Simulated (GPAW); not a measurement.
# Near-edge structure at the Se K edge of zinc-blende (ZnSe)₁₋ₓ(CdSe)ₓ at x = 0.875

What does the Se K edge look like in zinc-blende (ZnSe)₁₋ₓ(CdSe)ₓ at x = 0.875?

Program: GPAW 26.7.0. Level of theory: X-ray absorption from dipole matrix elements to empty bands, plane-wave PAW revPBE. Results are calculated unless marked as measured.

**1. Set-up**

The cell holds 16 atoms: 7 Cd, 8 Se and 1 Zn. Its edges and angles: a = 8.488 Å, b = 8.488 Å, c = 8.488 Å, α = 60.0°, β = 60.0°, γ = 60.0°. 16-atom zinc-blende cell, 7 of 8 Zn sites taken by Cd at random, lattice constants typed for the ends and interpolated (Vegard).

Coordinates:

```cif
data_structure
_symmetry_space_group_name_H-M 'P 1'
_symmetry_Int_Tables_number 1
_cell_length_a 8.4885
_cell_length_b 8.4885
_cell_length_c 8.4885
_cell_angle_alpha 60.000
_cell_angle_beta 60.000
_cell_angle_gamma 60.000
_cell_volume 432.49
loop_
_atom_site_label
_atom_site_type_symbol
_atom_site_fract_x
_atom_site_fract_y
_atom_site_fract_z
_atom_site_occupancy
Cd1 Cd 0.00042 0.00337 0.00108 1
Se2 Se 0.12463 0.12615 0.12883 1
Cd3 Cd 0.00233 0.99817 0.50080 1
Se4 Se 0.12478 0.12515 0.62935 1
Cd5 Cd 0.99729 0.49905 0.99840 1
Se6 Se 0.12837 0.62546 0.12529 1
Cd7 Cd 0.99631 0.50145 0.50297 1
Se8 Se 0.12735 0.62553 0.62688 1
Cd9 Cd 0.49881 0.00136 0.00518 1
Se10 Se 0.62884 0.12049 0.12562 1
Zn11 Zn 0.50037 0.99996 0.49732 1
Se12 Se 0.62532 0.12457 0.62565 1
Cd13 Cd 0.49938 0.50295 0.99953 1
Se14 Se 0.62190 0.62440 0.12812 1
Cd15 Cd 0.49780 0.50103 0.50267 1
Se16 Se 0.62648 0.62426 0.62368 1
```

**2. Relaxation**

The cell was built by hand, so its atoms are relaxed first: near-edge features follow bond lengths closely.

The input, relax.py:

```python
import numpy as np
from ase import Atoms
from ase.parallel import parprint, paropen
from gpaw import GPAW, PW, FermiDirac, Mixer, MixerDif, setup_paths
from ase.optimize import BFGS

atoms = Atoms('CdSeCdSeCdSeCdSeCdSeZnSeCdSeCdSe',
    cell=[[0, 6.00225, 6.00225],
     [6.00225, 0, 6.00225],
     [6.00225, 6.00225, 0]],
    scaled_positions=[[0.000421, 0.003373, 0.001076],
     [0.124634, 0.126146, 0.128829],
     [0.002333, 0.998168, 0.500801],
     [0.124782, 0.125154, 0.62935],
     [0.997288, 0.499051, 0.998405],
     [0.128375, 0.625458, 0.125291],
     [0.996307, 0.501452, 0.502969],
     [0.127351, 0.625534, 0.626878],
     [0.498813, 0.001357, 0.005179],
     [0.628843, 0.120493, 0.125617],
     [0.500373, 0.99996, 0.497315],
     [0.625319, 0.124568, 0.625648],
     [0.499381, 0.50295, 0.999534],
     [0.621901, 0.624399, 0.128118],
     [0.4978, 0.501034, 0.502675],
     [0.626478, 0.624258, 0.623678]],
    pbc=True)
atoms.calc = GPAW(legacy_gpaw=True, mode=PW(400, force_complex_dtype=True), xc='revPBE', setups={},
    kpts={'size': (3, 3, 3), 'gamma': True}, occupations=FermiDirac(0.08),
    charge=0, mixer=Mixer(0.1, 5, 50), maxiter=150,
    convergence={'density': 0.0001, 'eigenstates': 1e-6}, txt='relax.txt')
steps = []
opt = BFGS(atoms, logfile='-')
opt.attach(lambda: steps.append([atoms.get_potential_energy(), float(np.linalg.norm(atoms.get_forces(), axis=1).max())]))
done = opt.run(fmax=0.05, steps=30)
out = dict(done=bool(done), steps=steps, frac=atoms.get_scaled_positions().tolist())
import json
with paropen('out.json', 'w') as f:
    json.dump(out, f)
```

Launch:

```bash
OMP_NUM_THREADS=1 mpirun -n 4 gpaw python relax.py
```

Numbers of over 12 decimals in the logs are rounded to 6 here.

The log of the run:

```text
Input parameters:
  convergence: {density: 0.0001,
                eigenstates: 1e-06}
  kpts: {gamma: True,
         size: (3, 3, 3)}
  maxiter: 150
  mixer: {backend: pulay,
          beta: 0.1,
          method: separate,
          nmaxold: 5,
          weight: 50}
  mode: {ecut: 400.0,
         force_complex_dtype: True,
         name: pw}
  occupations: {fixmagmom: False,
                name: fermi-dirac,
[...]
Forces in eV/Ang:
[...]
14 Cd    0.00610    0.03391    0.00576
 15 Se    0.01583   -0.01684    0.02285
Step     Time          Energy          fmax
BFGS:    0 02:17:57      -39.587244        1.072212
BFGS:    1 02:18:41      -39.655864        0.956211
BFGS:    2 02:19:42      -39.888004        0.242591
BFGS:    3 02:20:19      -39.891957        0.185580
BFGS:    4 02:20:56      -39.898031        0.100529
BFGS:    5 02:21:34      -39.902497        0.045933
[key lines of the parts left out:]
Converged after 6 iterations.
Dipole moment: (-27.522895, -23.081637, -26.633361) |e|*Ang
Free energy:    -39.902497
Fermi level: 4.37605
```

Wall time 5.2 min (4 MPI ranks of Arm Neoverse V1, shared host); peak memory 0.4 GiB; 21 min of CPU time.

In 5 steps the energy fell by 315 meV (energies extrapolated to zero smearing) and the largest force to 0.046 eV/Å. Atom 16 (Se; the text counts from 1, the script from 0) is among those that moved most, by 0.13 Å.

**3. Ground state of the crystal**

A plain self-consistent run shows whether there is a gap, which decides the set-up of the core-hole run.

The input, scf.py:

```python
import numpy as np
from ase import Atoms
from ase.parallel import parprint, paropen
from gpaw import GPAW, PW, FermiDirac, Mixer, MixerDif, setup_paths
from gpaw.test import gen
setup_paths.insert(0, '.')
gen('Se', name='nch1s', xcname='revPBE', corehole=(1, 0, 0), write_xml=True)
from gpaw.mpi import world
world.barrier()

atoms = Atoms('CdSeCdSeCdSeCdSeCdSeZnSeCdSeCdSe',
    cell=[[0, 6.00225, 6.00225],
     [6.00225, 0, 6.00225],
     [6.00225, 6.00225, 0]],
    scaled_positions=[[0.0012055, 0.0011075, 0.0008183],
     [0.1249604, 0.1264309, 0.1277371],
     [0.998701, 0.0013139, 0.5042749],
     [0.1426692, 0.1200063, 0.6208133],
     [0.9976646, 0.5012676, 0.0012375],
     [0.1247428, 0.6249859, 0.1254647],
     [0.9988665, 0.4997034, 0.5017036],
     [0.1249078, 0.6250136, 0.6266556],
     [0.501267, 0.0016347, 0.0004658],
     [0.620928, 0.1196922, 0.1424438],
     [0.500139, 0.0003891, 0.4996907],
     [0.6193374, 0.1178663, 0.621066],
     [0.5011622, 0.4990925, 0.9989111],
     [0.6232205, 0.62536, 0.1270137],
     [0.5013853, 0.4969297, 0.5034619],
     [0.6190468, 0.6426911, 0.6195662]],
    pbc=True)
atoms.calc = calc = GPAW(legacy_gpaw=True, mode=PW(400, force_complex_dtype=True), xc='revPBE', setups={1: 'nch1s'},
    kpts={'size': (3, 3, 3), 'gamma': True}, occupations=FermiDirac(0.05),
    charge=0, mixer=Mixer(0.1, 5, 50), maxiter=150,
    convergence={'density': 0.0001, 'eigenstates': 1e-6}, txt='scf.txt')
energy = atoms.get_potential_energy() + calc.get_reference_energy()
ef = calc.get_fermi_level()
out = dict(energy=energy, fermi=ef, forces=atoms.get_forces().tolist())
parprint(f'all-electron energy {energy:.4f} eV, Fermi level {ef:.4f} eV')
ev = np.array([[calc.get_eigenvalues(k, s) for k in range(len(calc.get_ibz_k_points()))] for s in range(calc.get_number_of_spins())])
out['homo'], out['lumo'], out['counts'] = ev[ev < ef].max(), ev[ev > ef].min(), sorted(set((ev < ef).sum((0, 2)).tolist()))
out['filled'] = (ev[:, 0] < ef).sum(1).tolist()
import json
with paropen('out.json', 'w') as f:
    json.dump(out, f)
```

Launch:

```bash
OMP_NUM_THREADS=1 mpirun -n 4 gpaw python scf.py
```

The log of the run:

```text
Input parameters:
  convergence: {density: 0.0001,
                eigenstates: 1e-06}
  kpts: {gamma: True,
         size: (3, 3, 3)}
  maxiter: 150
  mixer: {backend: pulay,
          beta: 0.1,
          method: separate,
          nmaxold: 5,
          weight: 50}
  mode: {ecut: 400.0,
         force_complex_dtype: True,
         name: pw}
  occupations: {fixmagmom: False,
                name: fermi-dirac,
                width: 0.05}
  setups: {1: nch1s}
  xc: revPBE

Initialize ...

[... PAW data sets ...]

Reference energy: -1642985.686248  # eV

Spin-paired calculation

[... convergence settings ...]
Symmetries present (total): 1
  [... symmetry matrices ...]

27 k-points: 3 x 3 x 3 Monkhorst-Pack grid
14 k-points in the irreducible part of the Brillouin zone
       k-points in crystal coordinates                weights
   0:     0.00000000    0.00000000    0.00000000          1/27
   1:     0.00000000    0.00000000    0.33333333          2/27
   2:     0.00000000    0.33333333   -0.33333333          2/27
   3:     0.00000000    0.33333333    0.00000000          2/27
   4:     0.00000000    0.33333333    0.33333333          2/27
   5:     0.33333333   -0.33333333   -0.33333333          2/27
   6:     0.33333333   -0.33333333    0.00000000          2/27
   7:     0.33333333   -0.33333333    0.33333333          2/27
   8:     0.33333333    0.00000000   -0.33333333          2/27
   9:     0.33333333    0.00000000    0.00000000          2/27
          ...
  13:     0.33333333    0.33333333    0.33333333          2/27

Wave functions: Plane wave expansion
  Cutoff energy: 400.000 eV
  Number of coefficients (min, max): 7799, 7873
  Pulay-stress correction: 0.000000 eV/Ang^3 (de/decut=0.000000)
  Using FFTW library
  Wavefunction extrapolation:
    Improved wavefunction reuse through dual PAW basis

Occupation numbers: Fermi-Dirac:
  width: 0.0500  # eV

Eigensolver
   Davidson(niter=2)

Densities:
  Coarse grid: 40*40*40 grid
  Fine grid: 80*80*80 grid
  Total Charge: 0.000000

Density mixing:
  Method: separate
  Backend: pulay
  Linear mixing parameter: 0.1
  old densities: 5
  Width of damping distribution: 1.1
  Damping of long wavelength oscillations: 50

[... Hamiltonian set-up ...]
Number of atoms: 16
Number of atomic orbitals: 104
Number of bands in calculation: 91
Number of valence electrons: 144
Bands to converge: occupied

... initialized

Initializing position-dependent things.

Density initialized from atomic densities
Creating initial wave functions:
  91 bands from LCAO basis set

                           Cd

                  Cd          Se
                    Cd             Cd
                     Se
                          Cd
                       Se

              Se            Se
                  Zn
                   Se
         Cd
                     Se

            Se

       Cd

Atomic positions and initial magnetic moments

Positions:
   0 Cd     0.011559    0.012147    0.013883    ( 0.0000,  0.0000,  0.0000)
   1 Se     1.525580    1.516754    1.508913    ( 0.0000,  0.0000,  0.0000)
   2 Cd     3.034670    9.021237    6.002339    ( 0.0000,  0.0000,  0.0000)
   3 Se     4.446584    4.582613    1.576644    ( 0.0000,  0.0000,  0.0000)
   4 Cd     3.016161    5.995660    8.996966    ( 0.0000,  0.0000,  0.0000)
   5 Se     4.504392    1.501808    4.500059    ( 0.0000,  0.0000,  0.0000)
   6 Cd     6.010695    9.006797    8.994791    ( 0.0000,  0.0000,  0.0000)
[...]
13 Se     4.515935    4.503093    7.494292    ( 0.0000,  0.0000,  0.0000)
  14 Cd     6.004600    6.031344    5.992136    ( 0.0000,  0.0000,  0.0000)
  15 Se     7.576384    7.434465    7.573266    ( 0.0000,  0.0000,  0.0000)

Unit cell:
           periodic     x           y           z      points  spacing
  1. axis:    yes    0.000000    6.002250    6.002250    40     0.1733
  2. axis:    yes    6.002250    0.000000    6.002250    40     0.1733
  3. axis:    yes    6.002250    6.002250    0.000000    40     0.1733

  Lengths:   8.488463   8.488463   8.488463
  Angles:   60.000000  60.000000  60.000000

Effective grid spacing dv^(1/3) = 0.1891

iter:   1   -42.507898
iter:   2   -41.470597   -1.52  -1.17
iter:   3   -39.912008   -1.35  -1.25
iter:   4   -39.900299   -2.81  -1.62
iter:   5   -39.989518   -2.41  -1.70
iter:   6   -39.908100   -3.08  -2.31
iter:   7   -39.901974   -3.26  -2.46
iter:   8   -39.902153c  -4.47  -2.99
iter:   9   -39.901369c  -4.82  -3.08
iter:  10   -39.901588c  -4.84  -3.29
iter:  11   -39.901361c  -5.44  -3.52
iter:  12   -39.901422c  -5.89  -3.60
iter:  13   -39.901427c  -7.04c -3.82
iter:  14   -39.901430c  -7.44c -3.95
iter:  15   -39.901441c  -6.76c -4.00
iter:  16   -39.901441c  -7.47c -4.42c

Converged after 16 iterations.

Dipole moment: (-27.523048, -23.083801, -26.633422) |e|*Ang

Energy contributions relative to reference atoms: (reference = -1642985.686248)

Kinetic:       +181.486535
Potential:     -161.884354
External:        +0.000000
XC:             -60.262552
Entropy (-ST):   -0.000043
Local:           +0.758952
SIC:             +0.000000
--------------------------
Free energy:    -39.901462
Extrapolated:   -39.901441

Showing only first 2 kpts
 Kpt  Band  Eigenvalues  Occupancy
  0    70      3.91865    1.99961
  0    71      3.91983    1.99960
  0    72      4.71408    0.00127
  0    73      6.36458    0.00000

  1    70      3.70926    1.99999
  1    71      3.71005    1.99999
  1    72      5.96897    0.00000
  1    73      6.45934    0.00000

Fermi level: 4.34597

Gap: 0.794 eV
Transition (v -> c):
  (s=0, k=0, n=71, [0.00, 0.00, 0.00]) -> (s=0, k=0, n=72, [0.00, 0.00, 0.00])
No difference between direct/indirect transitions

Forces in eV/Ang:
  0 Cd    0.00136   -0.05883   -0.00237
  1 Se   -0.02450    0.01317   -0.02299
  2 Cd    0.04130   -0.00303    0.00009
  3 Se   -0.01535    0.02518    0.01847
  4 Cd    0.00251    0.00202    0.00073
  5 Se    0.01929    0.02091    0.02028
  6 Cd    0.00370   -0.00358   -0.05201
[...]
13 Se    0.01274   -0.01511   -0.01632
 14 Cd    0.00556    0.04474    0.00512
 15 Se    0.01251   -0.01514    0.02619
Scalar-relativistic atomic revPBE calculation for Se (Selenium, Z=34)
Core hole in 1s state (1s occupation: 2.0)
600 radial gridpoints.
|------------------------------------------------|
|------------------------------------------------|
[... the atom generator's iteration count ...]

Energy contributions:
-------------------------
Kinetic:    +2477.971916
XC:           -87.964052
Potential:  -4819.436766
-------------------------
Total:      -2429.428902

state      eigenvalue         ekin         rmax
-----------------------------------------------
1s^2.0 :  -459.271306   587.321016        0.029
2s^2.0 :   -59.039756   114.360491        0.164
2p^6.0 :   -51.947080   111.146233        0.132
3s^2.0 :    -7.844713    26.896934        0.502
3p^6.0 :    -5.622153    24.298796        0.500
3d^10.0:    -1.950171    19.203184        0.453
4s^2.0 :    -0.632740     3.600676        1.515
4p^4.0 :    -0.237876     2.227917        1.813
-----------------------------------------------
(units: Bohr and Hartree)

Generating PAW setup
Kinetic energy of the core from tauc = 2492.509997644636
Cutoffs:
rc(s)=1.600
rc(p)=1.900
rc(d)=1.600
rc(vbar)=1.440
rc(comp)=1.600
rc(nct)=1.900

Kinetic energy of the core states: 2461.858897
Charge: 0.0
Core electrons: 28.0
Valence electrons: 6.0
Pseudo-core charge: 1.075173
Shape function alpha=3.906
Pseudo-electron charge 7.361945
state    eigenvalue         norm
--------------------------------
4s(2) :    -0.632740     1.089437
*s    :     0.367260
4p(4) :    -0.237876     1.026974
*p    :     0.762124
*d    :     0.000000
--------------------------------

Diagonalizing with gridspacing h=0.050

state   all-electron     PAW
-------------------------------
4s:      -0.632740    -0.633239
4p:      -0.237876    -0.238247
*d:                    0.036915
*f:                    0.071179
-------------------------------
all-electron energy -1643025.5877 eV, Fermi level 4.3460 eV
```

Wall time 1.7 min (4 MPI ranks); peak memory 0.39 GiB.

The mesh shows a gap of 0.79 eV. The excited electron is kept all the same, so that all members of the series, with or without a gap, are treated alike.

**4. Reference energy of the cell**

The photon energy needs a difference of total energies, so the cell and mesh of the coming hole run are first run without a hole.

Edit scf.py of step 3 so:

```diff
@@ -32,3 +32,3 @@
 atoms.calc = calc = GPAW(legacy_gpaw=True, mode=PW(400, force_complex_dtype=True), xc='revPBE', setups={1: 'nch1s'},
-    kpts={'size': (3, 3, 3), 'gamma': True}, occupations=FermiDirac(0.05),
+    kpts={'size': (3, 3, 3), 'gamma': True}, occupations=FermiDirac(0.02),
     charge=0, mixer=Mixer(0.1, 5, 50), maxiter=150,
```

The log of the run:

```text
Input parameters:
  convergence: {density: 0.0001,
                eigenstates: 1e-06}
  kpts: {gamma: True,
         size: (3, 3, 3)}
  maxiter: 150
  mixer: {backend: pulay,
          beta: 0.1,
          method: separate,
          nmaxold: 5,
          weight: 50}
  mode: {ecut: 400.0,
         force_complex_dtype: True,
         name: pw}
  occupations: {fixmagmom: False,
                name: fermi-dirac,
[...]
4s(2) :    -0.632740     1.089437
*s    :     0.367260
4p(4) :    -0.237876     1.026974
*p    :     0.762124
*d    :     0.000000
--------------------------------

Diagonalizing with gridspacing h=0.050

state   all-electron     PAW
-------------------------------
4s:      -0.632740    -0.633239
4p:      -0.237876    -0.238247
*d:                    0.036915
*f:                    0.071179
-------------------------------
all-electron energy -1643025.5877 eV, Fermi level 4.3271 eV
[key lines of the parts left out:]
Converged after 16 iterations.
Dipole moment: (-27.523019, -23.083761, -26.633393) |e|*Ang
Free energy:    -39.901457
Fermi level: 4.32711
```

It took 1.7 min on 4 MPI ranks; peak memory 0.39 GiB.

Reference energy: -1643025.588 eV with the cores included.

(Part 1 of 3 ends here.)

[Banner, clock and machine lines of the logs are left out without a mark of their own.]

[Logs are printed without paths, hosts, clocks, repeated set-up lines and the standing remarks that a program may print on its own settings, such as how far it seeks lower states.]

[Hosts, paths, dates, database ids (printed as entryN), source tags and the programs' standing remarks are cut or masked in the printed files.]

[Lists of maxima count a maximum above −3 eV only where it reaches 4 % of the highest in the window and stands out from its surroundings by 2 % of it (1.5 % where it reaches 55 %); shoulders and weaker maxima are passed over, and of the rest the first, up to two pre-edge ones and the few strongest are named.]
